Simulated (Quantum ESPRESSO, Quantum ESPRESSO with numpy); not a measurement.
```xyz
8
Lattice="6.110 0.000 0.000 0.000 6.110 0.000 0.000 0.000 6.110" Properties=species:S:1:pos:R:3 pbc="T T T" subject="Carriers in AlGa3Sb4 (ordered alloy, x = 0.75, cubic ordering, run in its primitive cell, cell built by hand)" method="DFT PBEsol, scalar-relativistic, plane waves, GBRV ultrasoft pseudopotentials" program="Quantum ESPRESSO 7.5 and Quantum ESPRESSO with numpy post-processing" settings_of_one_run="cutoff 45 Ry, 6×6×6 k-mesh, fixed occupations, SCF threshold 1.00e-11 Ry" cost="6 runs, 17 min in all on 4 MPI ranks of Intel Xeon Platinum 8488C (Sapphire Rapids), shared host (the runs of this entry)" notes="The structure was built from a prototype and need not be the compound’s stable phase. The valence top is 3-fold degenerate, so holes have several branches whose masses depend on direction. Spin–orbit coupling, left out here, would split a branch off, which lowers the hole density of states and the p-type Seebeck coefficient. Semilocal functionals usually give gaps that are too small, and light masses that are too light along with them. Spin–orbit coupling is left out, which can shift and split bands of the heavier elements." gap="0.324 eV, direct" valence_band_maximum="Γ" conduction_band_minimum="Γ" electron_masses_m="0.0229, 0.0229, 0.0229" hole_masses_along_100_from_the_top_branch_down_m="0.286, 0.286, 0.022" hole_masses_along_111_from_the_top_branch_down_m="0.687, 0.687, 0.0202" seebeck_coefficient_at_300_k_p_type_1e19_cm_minus3_x_y_z="308, 308, 308 µV/K"
Ga    0.000    0.000    3.055
Ga    0.000    3.055    0.000
Ga    3.055    0.000    0.000
Al    3.055    3.055    3.055
Sb    1.523    1.523    4.586
Sb    1.523    4.586    1.523
Sb    4.586    1.523    1.523
Sb    4.586    4.586    4.586
```

[Launcher and loader lines and one remark on files are left out of these logs.]

[Logs are printed without paths, hosts, clocks, repeated set-up lines and the standing remarks that a program may print on its own settings, such as how far it seeks lower states.]

[Hosts, paths, dates, database ids (printed as entryN), source tags and the programs' standing remarks are cut or masked in the printed files.]
